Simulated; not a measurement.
## YI3 (model cell, started as ReO3 type): the cell at rest: relaxation

DFT LDA, scalar-relativistic, plane waves, PAW; PAW set soft_1.

The structure was built from a prototype and need not be the compound's stable phase.

It takes space group Pm-3m (No. 221, cubic). The conventional cell has a = 6.014 Å, b = 6.014 Å, c = 6.014 Å, α = 90.00°, β = 90.00°, γ = 90.00°. Y has 6 I at 3.01 Å nearest. Nearest to I lie 2 Y at 3.01 Å. Farther neighbours and most contacts between anions are not listed.

Relaxation path:

| step | energy less that of the first step (eV) | largest force component (eV/Å) | pressure (GPa) | volume (Å³) |
| --- | --- | --- | --- | --- |
| 1 | 0.0000 | 0.0000 | -1.60 | 217.52 |
| 2 | -0.0772 | 0.0000 | -0.08 | 203.78 |
| 3 | -0.0774 | 0.0000 | 0.01 | 203.12 |
| 4* | -0.0759 | 0.0000 | 0.01 | 203.12 |

Relaxation steps marked * repeat the geometry before them on a plane-wave basis chosen anew for their cell, so energy and pressure can jump there.

Forces are held to the 48 operations that the run works with; a distortion that breaks them can't arise in this run.

| conventional cell, symmetrised | before | after | change |
| --- | --- | --- | --- |
| a (Å) | 6.014 | 5.878 | -2.3 % |
| b (Å) | 6.014 | 5.878 | -2.3 % |
| c (Å) | 6.014 | 5.878 | -2.3 % |
| volume (Å³/atom) | 54.38 | 50.78 | -6.6 % |

Final coordinates:

```xyz
4
Lattice="5.8783 0.0000 0.0000 0.0000 5.8783 0.0000 0.0000 0.0000 5.8783" Properties=species:S:1:pos:R:3 pbc="T T T"
Y     0.0000    0.0000    0.0000
I     2.9392    0.0000    0.0000
I     0.0000    2.9392    0.0000
I     0.0000    0.0000    2.9392
```

Numbers from this step:

```
pressure           : 0.01015 GPa
gap on the k-mesh  : 1.922 eV
volume per atom    : 50.78 Å³
direct gap on mesh : 2.454 eV
```

What was run to get this?

The system, level and task follow from the heading and the kind of results. Meshes, cutoffs and thresholds can't be read from the results; these are the ones that the run used.

Input file input.yaml:

```yaml
crystal:
  lattice:
    - [6.014, 0.0, 0.0]
    - [0.0, 6.014, 0.0]
    - [0.0, 0.0, 6.014]
  atoms:
    - { symbol: "Y", position: [0.0, 0.0, 0.0] }
    - { symbol: I, position: [0.5, 0.0, 0.0] }
    - { symbol: I, position: [0.0, 0.5, 0.0] }
    - { symbol: I, position: [0.0, 0.0, 0.5] }
kpoints:
  mp_grid: { grid: [4, 4, 4] }
hamiltonian:
  xc: lda
  pseudopotentials: { kind: paw, paw: { folder: soft_1 }, xc_functional: pbe }
scf:
  occupations: { method: gaussian, width: 0.02 }
output:
  forces: true
  stress: true
  eigenvalues: true
relax:
  adjacent_minimum: "off"
  f_tol: 0.005
  max_steps: 80
  cell: { stress_tol: 0.05 }
```

Launch:

```
dft run input.yaml --threads 4 --pin off --max-ram 10240MiB --backend cpu --events-out ev --progress --plain --runs-dir out
```

Measured cost: 5 s on 4 threads of Arm Neoverse V2, shared host (cell relaxation, LDA, YI3, 4 atoms, k-mesh 4×4×4, cutoff 420 eV).

[Logs are printed without paths, hosts, clocks, repeated set-up lines and the standing remarks that a program may print on its own settings, such as how far it seeks lower states.]

[Hosts, paths, dates, database ids (printed as entryN), source tags and the programs' standing remarks are cut or masked in the printed files.]
